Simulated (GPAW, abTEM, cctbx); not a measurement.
# RbH: the scripts behind a bonding study

Short scripts, each with its output. The structure was built from the rock-salt structure type, with a starting volume within about 10 % of a database entry's, and then relaxed; it need not be the stable form.

## 1. Build the all-electron density and subtract free atoms

```text
cell
1.0
     0.000000000    3.008847845    3.008847845
     3.008847845    0.000000000    3.008847845
     3.008847845    3.008847845    0.000000000
Rb H
1 1
Direct
0.000000000 0.000000000 0.000000000
0.500000000 0.500000000 0.500000000
```

```python
import numpy as np
from ase.io import read
from ase.units import Bohr
from gpaw import GPAW, PW, FermiDirac
from gpaw.calculator import GPAW as OldGPAW
from gpaw.mpi import serial_comm, world
from scipy.special import erfc
from scipy.spatial import cKDTree

atoms = read("cell.vasp")
atoms.calc = GPAW(mode=PW(550), xc="PBE", kpts={"size": (7, 7, 7), "gamma": True},
                 occupations=FermiDirac(0.1), maxiter=120, symmetry={"tolerance": 1e-5}, txt="scf.txt")
atoms.get_potential_energy()
rho = atoms.calc.get_all_electron_density(gridrefinement=2)
moments = atoms.get_magnetic_moments() if atoms.calc.get_number_of_spins() == 2 else np.zeros(len(atoms))
total = atoms.get_magnetic_moment() if moments.any() else 0.0
if world.rank == 0:
    free = OldGPAW(mode=PW(550), xc="PBE", txt=None, communicator=serial_comm)
    neutral = atoms.copy()
    neutral.set_initial_magnetic_moments(None)
    free.initialize(neutral)
    free.set_positions(neutral)
    drho = rho - free.get_all_electron_density(gridrefinement=2)
    # GPAW starts from confined atoms: exchange their smooth part for that of the datasets' free atoms
    h = np.stack(np.meshgrid(*[np.fft.fftfreq(n, 1 / n) for n in drho.shape], indexing="ij"), -1)
    gabs = np.linalg.norm(h @ atoms.cell.reciprocal(), axis=-1)
    tails = np.fft.fftn(free.get_pseudo_density(gridrefinement=2))
    g, form, v0 = np.linspace(0, gabs.max(), 1500), {}, 0
    for e in set(atoms.symbols):
        idx = atoms.symbols.search(e)
        d = free.setups[idx[0]].data
        r, w = d.rgd.r_g * Bohr, d.rgd.r_g**2 * d.rgd.dr_g
        j0 = np.sinc(2 * g[:, None] * r)
        smooth = sum(f * p**2 for f, p in zip(d.f_j, d.phit_jg)) + np.sqrt(4 * np.pi) * d.nct_g
        full = sum(f * p**2 for f, p in zip(d.f_j, d.phi_jg)) + np.sqrt(4 * np.pi) * d.nc_g
        phase = sum(np.exp(-2j * np.pi * h @ s) for s in atoms.get_scaled_positions()[idx])
        tails -= np.interp(gabs, g, j0 @ (smooth * w)) * phase * drho.size / atoms.get_volume()
        form[e] = j0 @ (full * w)
        v0 += 2 * np.pi / 3 * 14.3996 * (full * w * r**2).sum() * len(idx)  # V A^3
    tails *= 0.5 * erfc((gabs - 1.8) / 0.25)  # the tails differ at long wavelengths alone
    drho += np.fft.ifftn(tails).real  # crystal minus superposed spherical free atoms
    np.save("drho.npy", drho)
    dv = atoms.get_volume() / drho.size
    print("grid", drho.shape, " electrons %.3f" % (rho.sum() * dv), " moved by bonding %.3f e" % (abs(drho).sum() * dv / 2))
    pts = np.indices(drho.shape).reshape(3, -1).T / drho.shape @ atoms.cell
    shifts = (np.indices((3, 3, 3)).reshape(3, -1).T - 1) @ atoms.cell
    images = (atoms.positions[None] + shifts[:, None]).reshape(-1, 3)
    dist, idx = cKDTree(images).query(pts, k=4)
    out = drho.ravel()[dist[:, 0] > 0.5]
    print("deformation density beyond 0.5 A of the nuclei: max %.3f, min %.3f e/A^3" % (out.max(), out.min()))
    tie = dist < dist[:, :1] + 1e-4
    q = -np.bincount((idx % len(atoms))[tie], (drho.ravel()[:, None] / tie.sum(1, keepdims=True) * tie)[tie], len(atoms)) * dv
    print("atom        x       y       z   Voronoi charge  moment")
    for a, s, c, m in zip(atoms, atoms.get_scaled_positions(), q, moments):
        print("%-2s%-3d %7.4f %7.4f %7.4f %10.3f %10.2f" % (a.symbol, a.index + 1, *s, c, m))
    np.savez("free.npz", g=g, **form)
    print("mean inner potential of superposed free atoms %.3f V" % (v0 / atoms.get_volume()))
    print("total magnetic moment %.3f muB" % total)
```

```console
$ OMP_NUM_THREADS=1 gpaw python run.py > gpaw.log
```

```text
grid (48, 48, 48)  electrons 38.000  moved by bonding 0.400 e
deformation density beyond 0.5 A of the nuclei: max 0.118, min -0.017 e/A^3
atom        x       y       z   Voronoi charge  moment
Rb1    0.0000  0.0000  0.0000      0.272       0.00
H 2    0.5000  0.5000  0.5000     -0.272       0.00
mean inner potential of superposed free atoms 10.401 V
total magnetic moment 0.000 muB
```

Time: 14 s on 1 core of Intel(R) Xeon(R) Processor @ 2.80GHz (Skylake/Cascade Lake) (shared host), peak memory 0.21 GiB.

## 2. Fourier-transform the difference

```python
from cctbx import adptbx, crystal, miller, xray
from cctbx.eltbx import tiny_pse
import numpy as np

cs = crystal.symmetry(unit_cell=(6.0177, 6.0177, 6.0177, 90, 90, 90), space_group_symbol='Hall: -F 4 2 3')  # Fm-3m
atoms = [  # label, site, U (iso, or U11 U22 U33 U12 U13 U23 in A^2), occupancy
    ("Rb1", (0, 0, 0), 0.0000, 1),
    ("H1", (0.5, 0, 0), 0.0000, 1),
]
xs = xray.structure(crystal_symmetry=cs)
for label, site, u, occ in atoms:
    u = adptbx.u_cif_as_u_star(cs.unit_cell(), u) if isinstance(u, tuple) else u
    xs.add_scatterer(xray.scatterer(label, site=site, u=u, occupancy=occ))
xs.scattering_type_registry(table="wk1995")
drho = np.load("drho.npy")
T = np.array([[-1, 1, 1], [1, -1, 1], [1, 1, -1]])  # conventional axes in terms of the primitive ones
dF = np.fft.ifftn(drho) * 217.91678  # electrons a conventional cell, indexed by primitive hkl
ms = miller.build_set(cs, anomalous_flag=False, d_min=0.9).sort("resolution")
iam = ms.structure_factors_from_scatterers(xs, algorithm="direct").f_calc()
p1 = xs.expand_to_p1()
z = np.array([tiny_pse.table(sc.scattering_type).atomic_number() for sc in p1.scatterers()])
x = np.array(p1.sites_frac())
free = np.load("free.npz")
print("static structure factors of the conventional cell: F in electrons, V (Mott-Bethe) in volts")
print("   h  k  l      d  |F| table  |F| free   |F| DFT   change   |V| free  |V| DFT  change %")
for h, d, table in list(zip(ms.indices(), ms.d_spacings().data(), iam.data()))[:16]:
    df = dF[tuple(np.rint(np.linalg.solve(T, h)).astype(int))]
    phase = np.exp(2j * np.pi * x @ h)
    f = sum(np.interp(1 / d, free["g"], free[sc.scattering_type]) * p for sc, p in zip(p1.scatterers(), phase))
    fz = (z * phase).sum()
    c = 14.3996 * d * d / (np.pi * cs.unit_cell().volume())
    v0, v1 = abs(fz - f) * c, abs(fz - f - df) * c
    print("%4d%3d%3d %7.4f %9.3f %9.3f %9.3f %8.3f %9.3f %8.3f %8s" % (h + (d, abs(table), abs(f), abs(f + df), abs(f + df) - abs(f), v0, v1, "%.1f" % (100 * (v1 / v0 - 1)) if v0 > 0.02 else "-")))
```

```console
$ python run.py
```

```text
static structure factors of the conventional cell: F in electrons, V (Mott-Bethe) in volts
   h  k  l      d  |F| table  |F| free   |F| DFT   change   |V| free  |V| DFT  change %
   1  1  1  3.4743   124.919   125.387   124.115   -1.272     4.726    5.049      6.8
   0  2  0  3.0089   126.406   125.919   127.286    1.367     4.966    4.706     -5.2
   0  2  2  2.1276   113.063   112.590   113.128    0.538     3.752    3.701     -1.4
   1  3  1  1.8144   102.869   103.362   103.055   -0.307     2.814    2.835      0.8
   2  2  2  1.7372   103.896   103.474   103.733    0.259     3.080    3.064     -0.5
   0  4  0  1.5044    97.157    96.778    96.952    0.173     2.629    2.621     -0.3
   1  3  3  1.3806    91.274    91.580    91.409   -0.171     2.101    2.108      0.3
   0  4  2  1.3456    91.919    91.575    91.691    0.116     2.301    2.297     -0.2
   2  4  2  1.2284    87.657    87.337    87.426    0.089     2.052    2.049     -0.1
   3  3  3  1.1581    83.681    83.833    83.726   -0.107     1.697    1.700      0.2
   1  5  1  1.1581    83.681    83.833    83.718   -0.115     1.697    1.701      0.2
   0  4  4  1.0638    80.916    80.626    80.692    0.067     1.699    1.697     -0.1
   1  5  3  1.0172    77.926    77.970    77.897   -0.073     1.437    1.439      0.1
   2  4  4  1.0030    78.115    77.835    77.895    0.060     1.569    1.568     -0.1
   0  6  0  1.0030    78.115    77.835    77.893    0.058     1.569    1.568     -0.1
   0  6  2  0.9515    75.569    75.299    75.353    0.054     1.461    1.459     -0.1
```

Time: 0.6 s.

## 3. Propagate a plane wave with and without the bonding term

```python
import abtem
import numpy as np
from ase.build import make_supercell
from ase.io import read

abtem.config.set({"dask.lazy": False, "fft": "fftw", "diagnostics.progress_bar": False})
M = [[1, 1, -1], [-2, 2, 0], [0, 0, 2]]  # rows: x, y and beam direction in the primitive cell's axes
unit = make_supercell(read("cell.vasp"), M)
unit.set_cell(list(unit.cell.lengths()) + [90, 90, 90], scale_atoms=True)
unit.positions[:, 2] += 0.5319  # keeps atomic planes off the slice boundaries
unit.wrap()
slab = unit * (2, 2, 72)
print(slab.get_chemical_formula(), "| box %.2f x %.2f x %.2f A" % tuple(slab.cell.lengths()))

# change of the potential by bonding, from the DFT deformation density (Poisson's equation term by term)
drho = np.load("drho.npy")
prim = read("cell.vasp")
h = np.stack(np.meshgrid(*[np.fft.fftfreq(n, 1 / n) for n in drho.shape], indexing="ij"), -1).reshape(-1, 3).astype(int)
g2 = ((h @ prim.cell.reciprocal()) ** 2).sum(1)
keep = (g2 > 0) & (g2 < 2.5**2)
shape = (172, 244, 48)
vg = np.zeros(shape, complex)
hm = h[keep] @ np.array(M).T
move = np.exp(-2j * np.pi * hm[:, 2] * (0.5319 / unit.cell[2, 2] - 0.5 / shape[2]))  # the same shift, sampled at mid-points
vg[tuple(hm.T % np.array(shape)[:, None])] = -14.3996 / np.pi * (np.fft.fftn(drho).ravel() / drho.size)[keep] / g2[keep] * move
dV = np.fft.ifftn(vg).real * vg.size
dV = dV.reshape(172, 244, 8, 6).mean(3) * unit.cell[2, 2] / 8  # V A, projected in each slice
dV = np.tile(dV.transpose(2, 0, 1), (72, 2, 2))


def build(atoms):
    p = abtem.Potential(atoms, gpts=(344, 488), slice_thickness=[slab.cell[2, 2] / 576] * 576,
                        parametrization="lobato", projection="infinite", exit_planes=48).build()
    p.array[:] += BONDING * dV
    return p


sigmas = {'Rb': 0.081, 'H': 0.115}  # r.m.s. displacement along each axis, A
u = np.array([sigmas[s] for s in slab.symbols])[:, None]
rng = np.random.default_rng(163)


def potentials():
    for _ in range(3):  # frozen phonons, one configuration at a time
        atoms = slab.copy()
        atoms.positions += u * rng.standard_normal((len(atoms), 3))
        atoms.wrap()
        yield build(atoms)


for label, BONDING in (("IAM", 0.0), ("DFT", 1.0)):
    print("=====", label)
    rng = np.random.default_rng(163)  # the same displacements for both
    potential = build(slab)
    print("grid", potential.gpts, "slices", potential.num_slices)
    thickness = potential.exit_thicknesses
    wave = abtem.PlaneWave(energy=200000)
    dp = np.mean([wave.multislice(p).diffraction_patterns(max_angle="valid").array for p in potentials()], axis=0)
    hkl = [(0, 0, 0), (1, -1, 1), (0, 0, 2), (2, -2, 0), (1, -1, 3), (2, -2, 2), (3, -3, 1)]
    nx, ny = dp.shape[-2:]
    print("intensity of each beam, fraction of the incident wave")
    print("  t (A)" + "".join("%9s" % " ".join(map(str, h)) for h in hkl) + "  diffuse    total")
    grid = np.zeros((nx, ny), bool)
    grid[nx // 2 % 2::2, ny // 2 % 2::2] = True
    for t, a in list(zip(thickness, dp))[1:]:
        idx = [np.rint(np.array(M) @ np.linalg.solve([[-1, 1, 1], [1, -1, 1], [1, 1, -1]], h)).astype(int) for h in hkl]
        print("%7.1f" % t + "".join("%9.5f" % a[nx // 2 + i[0] * 2, ny // 2 + i[1] * 2] for i in idx) + "%9.4f%9.4f" % (a[~grid].sum(), a.sum()))
```

```console
$ python run.py
```

```text
H2304Rb2304 | box 12.04 x 17.02 x 612.74 A
===== IAM
grid (344, 488) slices 576
intensity of each beam, fraction of the incident wave
  t (A)    0 0 0   1 -1 1    0 0 2   2 -2 0   1 -1 3   2 -2 2   3 -3 1  diffuse    total
   51.1  0.74577  0.01494  0.01428  0.00837  0.00710  0.00581  0.00345   0.0263   0.9987
  102.1  0.81720  0.00627  0.00313  0.00321  0.00505  0.00229  0.00160   0.0637   0.9967
  153.2  0.84247  0.00443  0.00526  0.00170  0.00337  0.00118  0.00085   0.0689   0.9964
  204.2  0.73581  0.00997  0.00417  0.00460  0.00617  0.00426  0.00267   0.0871   0.9952
  255.3  0.81115  0.00346  0.00076  0.00201  0.00224  0.00186  0.00109   0.1001   0.9943
  306.4  0.75447  0.00710  0.00166  0.00479  0.00403  0.00328  0.00188   0.1065   0.9938
  357.4  0.74411  0.00691  0.00012  0.00612  0.00422  0.00265  0.00188   0.1197   0.9930
  408.5  0.75829  0.00575  0.00005  0.00484  0.00313  0.00156  0.00096   0.1260   0.9924
  459.6  0.72100  0.00831  0.00057  0.00449  0.00377  0.00226  0.00173   0.1347   0.9918
  510.6  0.72947  0.00705  0.00095  0.00189  0.00287  0.00224  0.00168   0.1429   0.9911
  561.7  0.71738  0.00771  0.00144  0.00138  0.00287  0.00224  0.00095   0.1484   0.9906
  612.7  0.70673  0.00743  0.00235  0.00170  0.00324  0.00144  0.00103   0.1564   0.9899
===== DFT
grid (344, 488) slices 576
intensity of each beam, fraction of the incident wave
  t (A)    0 0 0   1 -1 1    0 0 2   2 -2 0   1 -1 3   2 -2 2   3 -3 1  diffuse    total
   51.1  0.74333  0.01574  0.01360  0.00844  0.00711  0.00584  0.00349   0.0263   0.9987
  102.1  0.82135  0.00416  0.00446  0.00374  0.00487  0.00247  0.00159   0.0639   0.9967
  153.2  0.83549  0.00589  0.00375  0.00232  0.00333  0.00143  0.00094   0.0691   0.9964
  204.2  0.73361  0.00650  0.00650  0.00587  0.00629  0.00480  0.00283   0.0884   0.9951
  255.3  0.80659  0.00154  0.00159  0.00255  0.00271  0.00225  0.00120   0.1019   0.9943
  306.4  0.74097  0.00365  0.00431  0.00580  0.00519  0.00406  0.00214   0.1101   0.9937
  357.4  0.73673  0.00113  0.00448  0.00633  0.00529  0.00334  0.00202   0.1253   0.9927
  408.5  0.74282  0.00095  0.00417  0.00533  0.00427  0.00232  0.00119   0.1331   0.9921
  459.6  0.70623  0.00126  0.00751  0.00500  0.00490  0.00299  0.00189   0.1444   0.9912
  510.6  0.71521  0.00086  0.00753  0.00252  0.00370  0.00277  0.00180   0.1538   0.9905
  561.7  0.69866  0.00147  0.00895  0.00220  0.00358  0.00290  0.00110   0.1606   0.9899
  612.7  0.69104  0.00187  0.00879  0.00213  0.00352  0.00181  0.00105   0.1698   0.9891
```

Time: 5.3 min.

## 4. Image through focus

```python
import abtem
import numpy as np
from ase.build import make_supercell
from ase.io import read

abtem.config.set({"dask.lazy": False, "fft": "fftw", "diagnostics.progress_bar": False})
M = [[1, 1, -1], [-2, 2, 0], [0, 0, 2]]  # rows: x, y and beam direction in the primitive cell's axes
unit = make_supercell(read("cell.vasp"), M)
unit.set_cell(list(unit.cell.lengths()) + [90, 90, 90], scale_atoms=True)
unit.positions[:, 2] += 0.5319  # keeps atomic planes off the slice boundaries
unit.wrap()
slab = unit * (2, 2, 8)
print(slab.get_chemical_formula(), "| box %.2f x %.2f x %.2f A" % tuple(slab.cell.lengths()))

# change of the potential by bonding, from the DFT deformation density (Poisson's equation term by term)
drho = np.load("drho.npy")
prim = read("cell.vasp")
h = np.stack(np.meshgrid(*[np.fft.fftfreq(n, 1 / n) for n in drho.shape], indexing="ij"), -1).reshape(-1, 3).astype(int)
g2 = ((h @ prim.cell.reciprocal()) ** 2).sum(1)
keep = (g2 > 0) & (g2 < 2.5**2)
shape = (76, 107, 48)
vg = np.zeros(shape, complex)
hm = h[keep] @ np.array(M).T
move = np.exp(-2j * np.pi * hm[:, 2] * (0.5319 / unit.cell[2, 2] - 0.5 / shape[2]))  # the same shift, sampled at mid-points
vg[tuple(hm.T % np.array(shape)[:, None])] = -14.3996 / np.pi * (np.fft.fftn(drho).ravel() / drho.size)[keep] / g2[keep] * move
dV = np.fft.ifftn(vg).real * vg.size
dV = dV.reshape(76, 107, 8, 6).mean(3) * unit.cell[2, 2] / 8  # V A, projected in each slice
dV = np.tile(dV.transpose(2, 0, 1), (8, 2, 2))


def build(atoms):
    p = abtem.Potential(atoms, gpts=(152, 214), slice_thickness=[slab.cell[2, 2] / 64] * 64,
                        parametrization="lobato", projection="infinite", exit_planes=16).build()
    p.array[:] += BONDING * dV
    return p


sigmas = {'Rb': 0.081, 'H': 0.115}  # r.m.s. displacement along each axis, A
u = np.array([sigmas[s] for s in slab.symbols])[:, None]
rng = np.random.default_rng(163)


def potentials():
    for _ in range(2):  # frozen phonons, one configuration at a time
        atoms = slab.copy()
        atoms.positions += u * rng.standard_normal((len(atoms), 3))
        atoms.wrap()
        yield build(atoms)


for label, BONDING in (("IAM", 0.0), ("DFT", 1.0)):
    print("=====", label)
    rng = np.random.default_rng(163)  # the same displacements for both
    potential = build(slab)
    print("grid", potential.gpts, "slices", potential.num_slices)
    thickness = potential.exit_thicknesses
    columns = [  # name, x, y (A)
        ("Rb2", 0.000, 0.000),
        ("H2", 0.000, 2.128),
        ("void", 1.504, 1.064),
    ]
    waves = [abtem.PlaneWave(energy=200000).multislice(p) for p in potentials()]
    stack = []
    for defocus in [-160.0, -120.0, -80.0, -40.0, 40.0]:
        ctf = abtem.CTF(energy=200000, Cs=-150000, defocus=defocus, focal_spread=20, semiangle_cutoff=35)
        ims = [w.apply_ctf(ctf).intensity() for w in waves]
        im = sum(ims[1:], ims[0]) / len(ims)
        a = im.array.reshape(len(thickness), 2, -1, 2, im.array.shape[-1] // 2).mean(axis=(1, 3))
        a = a / im.array[0].mean()
        stack.append(a)
        print("defocus %.0f A: intensity at the columns, vacuum = 1" % defocus)
        print("  t (A)     min     max" + "".join("%10s" % c[0][:9] for c in columns))
        for t, b in list(zip(thickness, a))[1:]:
            at = [b[round(x / im.sampling[0]) % b.shape[0], round(y / im.sampling[1]) % b.shape[1]] for _, x, y in columns]
            print("%7.1f %7.3f %7.3f" % (t, b.min(), b.max()) + "".join("%10.3f" % v for v in at))
    print("Scherzer defocus %.0f A, point resolution %.2f A" % (ctf.scherzer_defocus, ctf.point_resolution))
    np.save(label + "_hrtem.npy", np.array(stack))
```

```console
$ python run.py
```

```text
H256Rb256 | box 12.04 x 17.02 x 68.08 A
===== IAM
grid (152, 214) slices 64
defocus -160 A: intensity at the columns, vacuum = 1
  t (A)     min     max       Rb2        H2      void
   17.0   0.516   1.485     1.451     1.017     0.541
   34.0   0.353   2.053     1.760     1.361     0.620
   51.1   0.182   2.644     1.811     1.743     1.107
   68.1   0.152   2.780     1.547     1.886     1.604
defocus -120 A: intensity at the columns, vacuum = 1
  t (A)     min     max       Rb2        H2      void
   17.0   0.650   1.646     1.253     1.125     0.996
   34.0   0.331   1.983     1.367     1.290     1.202
   51.1   0.142   1.863     1.256     1.399     1.411
   68.1   0.072   1.638     1.021     1.384     1.472
defocus -80 A: intensity at the columns, vacuum = 1
  t (A)     min     max       Rb2        H2      void
   17.0   0.726   3.035     3.018     1.090     1.031
   34.0   0.356   4.900     4.753     1.142     1.054
   51.1   0.111   5.404     5.206     1.170     1.061
   68.1   0.045   4.443     4.397     1.190     1.037
defocus -40 A: intensity at the columns, vacuum = 1
  t (A)     min     max       Rb2        H2      void
   17.0   0.792   1.879     1.879     0.974     1.024
   34.0   0.694   2.908     2.878     1.026     1.085
   51.1   0.367   3.240     3.240     1.132     1.136
   68.1   0.124   2.435     2.404     1.209     1.110
defocus 40 A: intensity at the columns, vacuum = 1
  t (A)     min     max       Rb2        H2      void
   17.0   0.334   1.440     0.334     0.724     0.987
   34.0   0.022   1.801     0.039     0.569     1.117
   51.1   0.009   1.807     0.270     0.598     1.301
   68.1   0.032   1.772     0.845     0.708     1.430
Scherzer defocus -75 A, point resolution 0.79 A
===== DFT
grid (152, 214) slices 64
defocus -160 A: intensity at the columns, vacuum = 1
  t (A)     min     max       Rb2        H2      void
   17.0   0.529   1.504     1.469     0.985     0.554
   34.0   0.314   2.009     1.802     1.297     0.654
   51.1   0.148   2.561     1.876     1.629     1.180
   68.1   0.123   2.650     1.630     1.713     1.721
defocus -120 A: intensity at the columns, vacuum = 1
  t (A)     min     max       Rb2        H2      void
   17.0   0.651   1.661     1.264     1.089     1.010
   34.0   0.338   2.018     1.392     1.209     1.235
   51.1   0.158   1.912     1.294     1.267     1.464
   68.1   0.086   1.700     1.071     1.207     1.545
defocus -80 A: intensity at the columns, vacuum = 1
  t (A)     min     max       Rb2        H2      void
   17.0   0.724   3.048     3.030     1.058     1.040
   34.0   0.347   4.937     4.789     1.074     1.074
   51.1   0.104   5.459     5.262     1.060     1.091
   68.1   0.043   4.502     4.458     1.037     1.079
defocus -40 A: intensity at the columns, vacuum = 1
  t (A)     min     max       Rb2        H2      void
   17.0   0.796   1.883     1.883     0.955     1.029
   34.0   0.694   2.914     2.884     0.985     1.098
   51.1   0.369   3.240     3.240     1.067     1.158
   68.1   0.125   2.423     2.394     1.113     1.141
defocus 40 A: intensity at the columns, vacuum = 1
  t (A)     min     max       Rb2        H2      void
   17.0   0.333   1.435     0.334     0.739     0.983
   34.0   0.021   1.791     0.039     0.600     1.112
   51.1   0.008   1.795     0.270     0.654     1.297
   68.1   0.034   1.781     0.846     0.789     1.430
Scherzer defocus -75 A, point resolution 0.79 A
```

Time: 14 s.

[Outputs are excerpts: Python notices, other lines and further rows are left out; steps that failed or that the build refused (PBEsol, TPSS) are not shown.]

[Logs are printed without paths, hosts, clocks, repeated set-up lines and the standing remarks that a program may print on its own settings, such as how far it seeks lower states.]
